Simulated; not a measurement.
## The stack of 1T-SnS2 under 2H-TaSTe, shifted by two thirds of the diagonal between two gates

Aim: charge, voltage and capacitance of the stack of 1T-SnS2 under 2H-TaSTe, shifted by two thirds of the diagonal in a field-effect set-up.

Program: an electronic-structure code. Level of theory: plane-wave DFT, LDA, built-in PAW. Results are calculated unless marked as measured.

## Step 1: Set-up

The cell holds 6 atoms: 3 S, 1 Sn, 1 Te and 1 Ta. Its edges and angles: a = 3.679 Å, b = 3.679 Å, c = 48.014 Å, α = 90.0°, β = 90.0°, γ = 120.0°. Regions: layer 1: 1T-SnS2, 3 atoms (2 S and 1 Sn); layer 2: 2H-TaSTe, 3 atoms (1 Te, 1 Ta and 1 S). Vacuum lies along c.

## Step 2: Relaxing the slab

The starting cell is a guess, so the in-plane lattice and the atoms are relaxed first, with the slab cut off from its images along the normal.

Contents of input.yaml:

```yaml
crystal:
  lattice:
    - [3.67863, 0.0, 0.0]
    - [-1.839315, 3.1857870311, 0.0]
    - [0.0, 0.0, 48.013580881]
  atoms:
    - { symbol: S, position: [0.6666666667, 0.3333333333, 0.4113419503] }
    - { symbol: Sn, position: [0.0, 0.0, 0.43024459] }
    - { symbol: S, position: [0.3333333333, 0.6666666667, 0.4491472297] }
    - { symbol: Te, position: [0.0, 0.0, 0.5147536674] }
    - { symbol: Ta, position: [0.6666666667, 0.3333333333, 0.5570614901], spin: 1.0 }
    - { symbol: S, position: [0.0, 0.0, 0.5886580497] }
  periodic: [true, true, false]
magnetization:
  spin_polarized: true
kpoints:
  mp_grid: { grid: [12, 12, 1] }
hamiltonian:
  xc: lda
scf:
  occupations: { method: fermi_dirac, width: 0.05 }
  convergence: { dr2_threshold: 1.0e-09 }
relax:
  f_tol: 0.004
  max_steps: 90
  cell: {}
output:
  write_potential: true
  write_density: true
  volumetric_format: npy
```

On the command line:

```console
$ dft run input.yaml --threads 4 --pin off --max-ram 12288MiB --backend cpu --events-out ev --progress --plain --runs-dir out
```

Numbers of over 12 decimals in the logs are rounded to 6 here.

Output:

```text
Warning: relax.cell: scf.convergence.dr2_threshold = 1e-9 eV is looser than the 1.75053337366e-10 eV advised for a relaxation that steers and ends on the stress (1e-10 eV for each atom of the cell: 6, times the square of relax.cell.stress_2d_tol = 0.05 N/m over 18.5 Å (the atoms' height at the walk's start and 5 Å past either face), 2.701e-2 GPa, over a crystal's default 0.05). What an SCF threshold leaves in a stress goes as its square root, and in the free energy as the threshold itself, and one threshold admits the most on a small cell: [figures from the program's tests cut] Set scf.convergence.dr2_threshold to 1.75053337366e-10 eV or tighter. [rest of the remark cut]
Engine: dft, aarch64-unknown-linux-gnu
Pseudopotentials: kind: paw
Pseudopotential: S, paw, valence charge 6, recommended cutoff 420 eV (normal), S.paw
Pseudopotential: Sn, paw, valence charge 14, recommended cutoff 420 eV (normal), Sn.paw
Pseudopotential: Te, paw, valence charge 16, recommended cutoff 420 eV (normal), Te.paw
Pseudopotential: Ta, paw, valence charge 13, recommended cutoff 420 eV (normal), Ta.paw
Functional definition: SPW92
  exchange = slater_x
  correlation = pw_c
Crystal: 6 atoms, lattice volume = 562.687 Å³
Basis set: ecut = 420 eV, 10985 PW (Γ)
Bands: 38, of which v1, the nominal top of the filled ones, is band 31 counted from 1 (30 counted from 0)
Symmetry: 6 space group operations
Space group: P3m1 (ITA 156), of the structure as read, at distance tolerance 8.3e-5 Å
Magnetic group: BNS 156.49 (UNI 1279), of the structure as read, at distance tolerance 8.3e-5 Å
k-points: 19 of 144 (time reversal used)
Non-local potential: S, projectors of the file, l = 0: 2, l = 1: 2, l = 2: 2
Non-local potential: Sn, projectors of the file, l = 0: 2, l = 1: 2, l = 2: 2, l = 3: 2
Non-local potential: Te, projectors of the file, l = 0: 2, l = 1: 2, l = 2: 2, l = 3: 2
Non-local potential: Ta, projectors of the file, l = 0: 3, l = 1: 2, l = 2: 2, l = 3: 1
PAW form: soft (Blöchl's): semilocal exchange-correlation on the pseudo side does not see the compensation charge
PAW frozen core: S, regenerated for the run's functional, and the local potential with it (the file was generated under x = pbe(κ = 0.804, μ = 0.219515), c = pbe(β = 0.066725))
PAW frozen core: Sn, regenerated for the run's functional, and the local potential with it (the file was generated under x = pbe(κ = 0.804, μ = 0.219515), c = pbe(β = 0.066725))
PAW frozen core: Te, regenerated for the run's functional, and the local potential with it (the file was generated under x = pbe(κ = 0.804, μ = 0.219515), c = pbe(β = 0.066725))
PAW frozen core: Ta, regenerated for the run's functional, and the local potential with it (the file was generated under x = pbe(κ = 0.804, μ = 0.219515), c = pbe(β = 0.066725))
PAW one-centre angular grid: S, 110 points (default); XC on 64 Gauss nodes
PAW one-centre angular grid: Sn, 590 points (default); XC on 64 Gauss nodes
PAW one-centre angular grid: Te, 590 points (default); XC on 64 Gauss nodes
PAW one-centre angular grid: Ta, 590 points (default); XC on 64 Gauss nodes
Initial density: superposition of atomic densities (neutral atoms: chi_scale 0, normalization atom)
Starting moments: Σ|m| = 1 μB on 1 of 6 sites
Initial wavefunctions: pseudopotential atomic-orbital guess
Functional: x = slater, c = lda
SCF iter   1: F=—  HF=-24998.372171 eV  |F-HF|=—  |Δ(HF+E_count)|=         —  Δρ=1.17e-2 (↑1.17e-2 ↓1.09e-2)  dr2=4.01e0  dr2_m=2.43e-2  M=0.687 μB ∫|m|=0.796 μB  β_m=0.30  ethr=3.10e-3  ⟨swp⟩=19.4  Hψ=11662  notcnv=0
Mixer restart at iter 1: flushing history
preconditioner: auto → LDOS  [metal: Δε(μ)=0.073 eV  Ē_g=8.964 eV  σ=0.050 eV  W_gap=0.35  n_scr=28 (ndim 8)  ℏωp=9.0 eV  f_vac=0.742  D(μ)=1.70/eV (n_scr^D=10)]
spin=Collinear: LDOS preconditioning applied to the charge; magnetization (m = ρ↑ − ρ↓) channel mixes plain (no charge-response kernel on spin).
SCF iter   2: F=—  HF=-24997.349506 eV  |F-HF|=—  |Δ(HF+E_count)|=    1.02e0  Δρ=6.86e-3 (↑6.86e-3 ↓6.14e-3)  dr2=9.75e-1  dr2_m=1.36e-2  M=0.661 μB ∫|m|=0.758 μB  β_m=0.42  ethr=3.10e-3  ⟨swp⟩=3.3  Hψ=2896  notcnv=0  defer=49
SCF iter   3: F=—  HF=-24997.110539 eV  |F-HF|=—  |Δ(HF+E_count)|=   2.39e-1  Δρ=2.81e-3 (↑2.81e-3 ↓2.43e-3)  dr2=1.30e-1  dr2_m=4.15e-3  M=0.607 μB ∫|m|=0.687 μB  β_m=0.54  ethr=1.60e-3  ⟨swp⟩=3.4  Hψ=2990  notcnv=0  defer=49
SCF iter   4: F=—  HF=-24997.162928 eV  |F-HF|=—  |Δ(HF+E_count)|=         —  Δρ=2.15e-3 (↑2.15e-3 ↓1.84e-3)  dr2=2.89e-1  dr2_m=1.22e-2  M=0.373 μB ∫|m|=0.400 μB  β_m=0.54  ethr=2.14e-4  ⟨swp⟩=4.8  Hψ=3815  notcnv=0  defer=56
SCF iter   5: F=—  HF=-24997.186379 eV  |F-HF|=—  |Δ(HF+E_count)|=   2.35e-2  Δρ=1.75e-3 (↑1.62e-3 ↓1.75e-3)  dr2=4.31e-1  dr2_m=3.94e-3  M=0.303 μB ∫|m|=0.321 μB  β_m=0.39  ethr=2.14e-4  ⟨swp⟩=5.9  Hψ=3764  notcnv=0  defer=57
SCF iter   6: F=—  HF=-24997.125725 eV  |F-HF|=—  |Δ(HF+E_count)|=   6.07e-2  Δρ=9.95e-4 (↑9.44e-4 ↓9.95e-4)  dr2=3.87e-2  dr2_m=3.70e-3  M=0.288 μB ∫|m|=0.306 μB  β_m=0.55  ethr=2.14e-4  ⟨swp⟩=4.1  Hψ=2965  notcnv=0  defer=47
SCF iter   7: F=—  HF=-24997.123393 eV  |F-HF|=—  |Δ(HF+E_count)|=   2.33e-3  Δρ=5.80e-4 (↑5.41e-4 ↓5.80e-4)  dr2=2.18e-3  dr2_m=1.13e-3  M=0.190 μB ∫|m|=0.198 μB  β_m=0.50  ethr=6.35e-5  ⟨swp⟩=2.9  Hψ=2912  notcnv=0  defer=47
SCF iter   8: F=—  HF=-24997.123279 eV  |F-HF|=—  |Δ(HF+E_count)|=   1.14e-4  Δρ=3.45e-4 (↑2.97e-4 ↓3.45e-4)  dr2=1.09e-3  dr2_m=3.15e-4  M=0.128 μB ∫|m|=0.132 μB  β_m=0.75  ethr=3.58e-6  ⟨swp⟩=3.2  Hψ=2904  notcnv=0  defer=47
SCF iter   9: F=—  HF=-24997.123411 eV  |F-HF|=—  |Δ(HF+E_count)|=   1.32e-4  Δρ=1.39e-4 (↑1.17e-4 ↓1.39e-4)  dr2=2.22e-4  dr2_m=6.17e-5  M=0.057 μB ∫|m|=0.059 μB  β_m=0.68  ethr=1.78e-6  ⟨swp⟩=2.9  Hψ=3038  notcnv=0  defer=47
SCF iter  10: F=—  HF=-24997.123438 eV  |F-HF|=—  |Δ(HF+E_count)|=   2.71e-5  Δρ=7.06e-5 (↑5.82e-5 ↓7.06e-5)  dr2=6.23e-5  dr2_m=1.55e-5  M=0.030 μB ∫|m|=0.031 μB  β_m=0.64  ethr=3.64e-7  ⟨swp⟩=3.2  Hψ=3030  notcnv=0  defer=46
SCF iter  11: F=—  HF=-24997.123467 eV  |F-HF|=—  |Δ(HF+E_count)|=   2.89e-5  Δρ=2.97e-5 (↑2.63e-5 ↓2.97e-5)  dr2=1.50e-5  dr2_m=1.76e-6  M=0.008 μB ∫|m|=0.008 μB  β_m=0.68  ethr=1.02e-7  ⟨swp⟩=2.9  Hψ=2891  notcnv=0  defer=46
SCF iter  12: F=—  HF=-24997.123470 eV  |F-HF|=—  |Δ(HF+E_count)|=   2.58e-6  Δρ=7.19e-6 (↑6.63e-6 ↓7.19e-6)  dr2=1.49e-6  dr2_m=8.92e-8  M=0.001 μB ∫|m|=0.001 μB  β_m=0.67  ethr=2.46e-8  ⟨swp⟩=3.0  Hψ=2865  notcnv=0  defer=46
[...]
relax step   8: F+E_penalty+E_count = -25001.00650679 eV  Δ(F+E_penalty+E_count) = -1.224e-4 eV  max|allowed force component| = 7.188e-4 eV/Å  Δτ_max = 0.0040 Å  P = +0.006 N/m  Ω = 518.218 Å³  energy of the carried Pulay correction = +4.820e-3 eV  fix = [c, alpha, beta]  reactions: c +0.000 N/m  (10 SCF iters, accepted)
Initial wavefunctions: pseudopotential atomic-orbital guess (no wavefunctions were taken with the density)
iter 1 solved again at ethr=4.15e-7 eV; its pass at ethr=3.10e-3 eV (dr2=2.53e-4 eV) is discarded
SCF iter   1: F=—  HF=-25001.003950 eV  |F-HF|=—  |Δ(HF+E_count)|=         —  Δρ=2.05e-5 (↑2.05e-5 ↓2.05e-5)  dr2=1.09e-6  dr2_m=1.79e-11  M=-0.000 μB ∫|m|=0.000 μB  β_m=0.65  ethr=4.15e-7  ⟨swp⟩=6.2  Hψ=17332  notcnv=0
preconditioner: auto → LDOS  [metal: Δε(μ)=0.046 eV  Ē_g=8.699 eV  σ=0.050 eV  W_gap=0.22  n_scr=26 (ndim 8)  ℏωp=9.4 eV  f_vac=0.727  D(μ)=4.01/eV (n_scr^D=18)]
spin=Collinear: LDOS preconditioning applied to the charge; magnetization (m = ρ↑ − ρ↓) channel mixes plain (no charge-response kernel on spin).
SCF iter   2: F=—  HF=-25001.004105 eV  |F-HF|=—  |Δ(HF+E_count)|=   1.55e-4  Δρ=7.02e-6 (↑7.02e-6 ↓7.02e-6)  dr2=2.09e-7  dr2_m=9.81e-12  M=-0.000 μB ∫|m|=0.000 μB  β_m=0.56  ethr=1.79e-9  ⟨swp⟩=3.9  Hψ=3942  notcnv=0
SCF iter   3: F=—  HF=-25001.004105 eV  |F-HF|=—  |Δ(HF+E_count)|=   1.02e-7  Δρ=1.96e-6 (↑1.96e-6 ↓1.96e-6)  dr2=2.59e-8  dr2_m=4.53e-12  M=-0.000 μB ∫|m|=0.000 μB  β_m=0.60  ethr=3.42e-10  ⟨swp⟩=3.1  Hψ=2572  notcnv=0
SCF iter   4: F=—  HF=-25001.004105 eV  |F-HF|=—  |Δ(HF+E_count)|=   1.16e-8  Δρ=4.13e-7 (↑4.12e-7 ↓4.13e-7)  dr2=1.59e-8  dr2_m=2.75e-12  M=-0.000 μB ∫|m|=0.000 μB  β_m=0.50  ethr=4.25e-11  ⟨swp⟩=3.4  Hψ=3035  notcnv=0
SCF iter   5: F=—  HF=-25001.004105 eV  |F-HF|=—  |Δ(HF+E_count)|=   1.56e-9  Δρ=1.33e-7 (↑1.33e-7 ↓1.32e-7)  dr2=8.85e-10  dr2_m=2.71e-12  M=-0.000 μB ∫|m|=0.000 μB  β_m=0.57  ethr=2.61e-11  ⟨swp⟩=2.2  Hψ=1725  notcnv=0
SCF iter   6: F=-25001.004105 eV  HF=-25001.004105 eV  |F-HF|=8.73e-11  |Δ(HF+E_count)|=  3.38e-10  Δρ=5.13e-8 (↑5.13e-8 ↓4.72e-8)  dr2=2.59e-10  dr2_m=6.17e-13  M=-0.000 μB ∫|m|=0.000 μB  ethr=1.45e-12  ⟨swp⟩=13.6  Hψ=12264  notcnv=0
the starting moments were not kept: the SCF closed with an absolute magnetisation of 7.6e-6 μB, where they sum to 1 μB in size (1 site). That is at most 0.1 of that sum. Measured as dr2_m measures the in/out step, that magnetisation stands 6.1e-12 eV from none, at or under the dr2_threshold of 1.0e-9 eV: it is no larger than a step whose dr2_m would equal this threshold.
SCF 9 converged in 6 iterations: F = -25001.004105 eV  dr2 = 2.59e-10
relax step   9: F+E_penalty+E_count = -25001.00410511 eV  Δ(F+E_penalty+E_count) = +2.402e-3 eV  max|allowed force component| = 1.931e-3 eV/Å  Δτ_max = 0.0000 Å  P = -0.041 N/m  Ω = 518.218 Å³  fix = [c, alpha, beta]  reactions: c -0.000 N/m  stress off target by 4.06e-2 N/m on what of the cell is left free  SCF on the basis re-selected at this cell (its energy is not comparable with the rows above)  (6 SCF iters)
basis re-selected at this cell: Δ(F+E_penalty+E_count) = +2.402e-3 eV, ΔP = -0.047 N/m vs the last step (what re-selecting the basis moved, of the pressure what is left beyond the Pulay correction that the steps carried, after the strain that the cell walked since its last selection, with what the two solves' SCF thresholds leave and, on support functions, any second-order correction that the steps lacked; it is no measure of the basis error at this ecutwfc). The dense FFT grid was sized anew with the basis: this SCF ran on 24×24×324 points, the steps before it on 25×25×324, so part of this shift can come from that change (see relax.cell in the input reference). [rest of the remark cut]
WARN: The output density's exchange-correlation potential varies sharply where the density is thin. Do not read a vacuum level from v_tot or v_xc, or from such a field of the output density. On a cell that repeats whose density bears no net charge and no dipole along the vacuum's axis use v_es (v_loc + v_h of the components); under efield.dipole_correction with no amplitude use v_es + v_field, which holds any externa [...]
SCF converged after 6 iterations
Magnetization: -0.0000 μB (30.5000 up, 30.5000 down)
Absolute magnetization: 0.0000 μB (∫|ρ↑−ρ↓|, with the PAW one-centre terms)
Spin contamination: 0.0000 ħ² per cell (⟨S²⟩ above its minimum at these occupations)
Per-site moments (μB) at R_I (Å): [(-1.2226333085862635e-8, 1.043318), (4.058456796330133e-10, 1.043318), (-1.8686226478295154e-9, 1.045350), (-2.7182065587210904e-7, 1.151526), (-2.937412674248156e-6, 1.011560), (-6.794090464344403e-7, 1.011560)]
Free energy (F): -25001.004105 eV
Harris-Foulkes:  -25001.004105 eV  (|F-HF|=8.73e-11)
Internal energy: -25000.972761 eV  (E = F + TS)
E sigma→0 (E₀):  -25000.988433 eV
Entropy (-TS):   -0.031344 eV (-5.224 meV/atom)
Fermi energy:    -5.535361 eV
--- Per-component energies (eV) ---
  E_band       = -1451.512699
  E_kinetic    = 1061.873761
  E_local      = -262763.980311  (includes V_loc(G=0)·N_el)
  E_nonlocal   = -221.530512
  E_hartree    = 131012.673963
  E_xc         = -1008.113486
  E_vxc        = -670.836377  (∫ρ·V_xc dr)
  E_paw        = -18366.736289  (= ΣΔE_a)
  E_vpaw       = -882.390013  (= ΣTr[D̂ρ^β])
  E_aug_tail   = -0.000037  (compensation charges beyond the density's cutoff)
  E_ewald      = 125283.018095
  E_core_change = 1.822055  (= ΣΔE_core)
  E_smearing   = -0.031344  (= −TS)
  E_closure    = -0.000000  (closes the sum)
  Σ components = -25001.004105   (vs F -25001.004105, Δ=0.00e0)
--- Forces (eV/Å), atoms counted from 1 ---
  atom   1  S      0.00000000     0.00000000    -0.00202097
  atom   2  Sn     0.00000000     0.00000000     0.00063058
  atom   3  S      0.00000000    -0.00000000     0.00055737
  atom   4  Te     0.00000000     0.00000000    -0.00053307
  atom   5  Ta     0.00000000     0.00000000     0.00025011
  atom   6  S      0.00000000     0.00000000     0.00057873
  max |Σ_I F_I| component: 5.37e-4 eV/Å
--- 2D stress c σ (N/m, compression-positive) ---
       -0.040627      -0.000000      -0.000000
       -0.000000      -0.040627       0.000000
       -0.000000       0.000000      -0.000000
  P = ½ c Tr σ = -0.0406 N/m
--- Band table (eV; the first three rows and the last of 38) ---
  k-point 0 ↑: bands = [... 27 lower, -6.8458, -6.0646, -6.0646, -4.4115, -3.9537, -2.9100, -2.4694, -2.4694, ... 3 higher]
  k-point 1 ↑: bands = [... 27 lower, -6.8029, -6.2634, -6.1586, -4.5202, -3.7224, -2.6400, -2.4636, -2.3343, ... 3 higher]
  k-point 2 ↑: bands = [... 27 lower, -6.8298, -6.5385, -6.3334, -4.9422, -3.6868, -3.0638, -2.5256, -2.3207, ... 3 higher]
  k-point 18 ↓: bands = [... 27 lower, -7.8811, -7.8176, -7.0598, -5.2456, -4.3231, -3.9795, -2.2620, -1.6383, ... 3 higher]
  the weakly bound empty levels are not read free of the cell's end (no_gap_told)
--- Relaxed structure (8 steps of the walk, 8 accepted, 1 SCFs on fresh bases) ---
  F+E_penalty+E_count = -25001.00410511 eV   max|allowed force component| = 1.931e-3 eV/Å   (the final SCF, on the basis selected at the relaxed cell)
  cell:  # Å, volume = 518.2178 Å³
    - [3.530277, -1.0980314271339377e-17, 0]
    - [-1.765139, 3.057310, 0]
    - [0, 0, 48.013580881]
  atoms:
    - { symbol: S, position: [0.666667, 0.333333, 0.393614] }
    - { symbol: Sn, position: [-1.8503717079240068e-17, -1.2335811384544461e-17, 0.424806] }
    - { symbol: S, position: [0.333333, 0.666667, 0.456170] }
    - { symbol: Te, position: [-1.8503717079240062e-17, -1.233581138454445e-17, 0.522920] }
    - { symbol: Ta, position: [0.666667, 0.333333, 0.562649] }
    - { symbol: S, position: [-1.8503717079240052e-17, -1.2335811384544444e-17, 0.591048] }
```

Run time: 3.9 min. Hardware: 4 threads of Arm Neoverse V2, shared host; peak memory 1.4 GiB.

Relaxation path:

| step | energy less that of the first step (eV) | largest force component (eV/Å) | volume (Å³) |
| --- | --- | --- | --- |
| 1 | 0.0000 | 5.8232 | 562.69 |
| 2 | -2.2297 | 3.6729 | 566.88 |
| 3 | -3.3758 | 1.7226 | 559.46 |
| 4 | -3.8014 | 0.0880 | 538.05 |
| 5 | -3.8724 | 0.2604 | 522.41 |
| 6 | -3.8815 | 0.0979 | 520.56 |
| 7 | -3.8829 | 0.0583 | 517.43 |
| 8 | -3.8830 | 0.0007 | 518.22 |
| 9* | -3.8806 | 0.0019 | 518.22 |

Relaxation steps marked * repeat the geometry before them on a plane-wave basis chosen anew for their cell, so energy and pressure can jump there.

The run keeps the 6 symmetry operations that it works with, so distortions that break them were not tested.

| cell as run | before | after | change |
| --- | --- | --- | --- |
| a (Å) | 3.679 | 3.530 | -4.0 % |
| b (Å) | 3.679 | 3.530 | -4.0 % |

The atoms that moved most (Å, along periodic axes as changes of fractional coordinates times the final cell, across vacuum about the mean position):

| atom | dx | dy | dz | length |
| --- | --- | --- | --- | --- |
| S1 | 0.000 | 0.000 | -0.851 | 0.851 |
| Te4 | 0.000 | 0.000 | 0.392 | 0.392 |
| S3 | 0.000 | 0.000 | 0.337 | 0.337 |
| Ta5 | 0.000 | 0.000 | 0.268 | 0.268 |
| Sn2 | 0.000 | 0.000 | -0.261 | 0.261 |
| S6 | 0.000 | 0.000 | 0.115 | 0.115 |

Final coordinates:

```cif
data_structure
_symmetry_space_group_name_H-M 'P 1'
_symmetry_Int_Tables_number 1
_cell_length_a 3.5303
_cell_length_b 3.5303
_cell_length_c 48.0136
_cell_angle_alpha 90.000
_cell_angle_beta 90.000
_cell_angle_gamma 120.000
_cell_volume 518.22
loop_
_atom_site_label
_atom_site_type_symbol
_atom_site_fract_x
_atom_site_fract_y
_atom_site_fract_z
_atom_site_occupancy
S1 S 0.66667 0.33333 0.39361 1
Sn2 Sn 0.00000 0.00000 0.42481 1
S3 S 0.33333 0.66667 0.45617 1
Te4 Te 0.00000 0.00000 0.52292 1
Ta5 Ta 0.66667 0.33333 0.56265 1
S6 S 0.00000 0.00000 0.59105 1
```

This step gave:

* energy at zero smearing: -25000.9884 eV

The lattice constant a goes from 3.679 to 3.530 Å.

(Part 1 of 3 ends here.)

[Logs are printed without paths, hosts, clocks, repeated set-up lines and the standing remarks that a program may print on its own settings, such as how far it seeks lower states.]

[Hosts, paths, dates, database ids (printed as entryN), source tags and the programs' standing remarks are cut or masked in the printed files.]

[Maps of the electrostatic potential energy from the program leave out the sawtooth potential of an applied field or a dipole correction, so their vacuum need not be flat; planar profiles and work functions include it.]
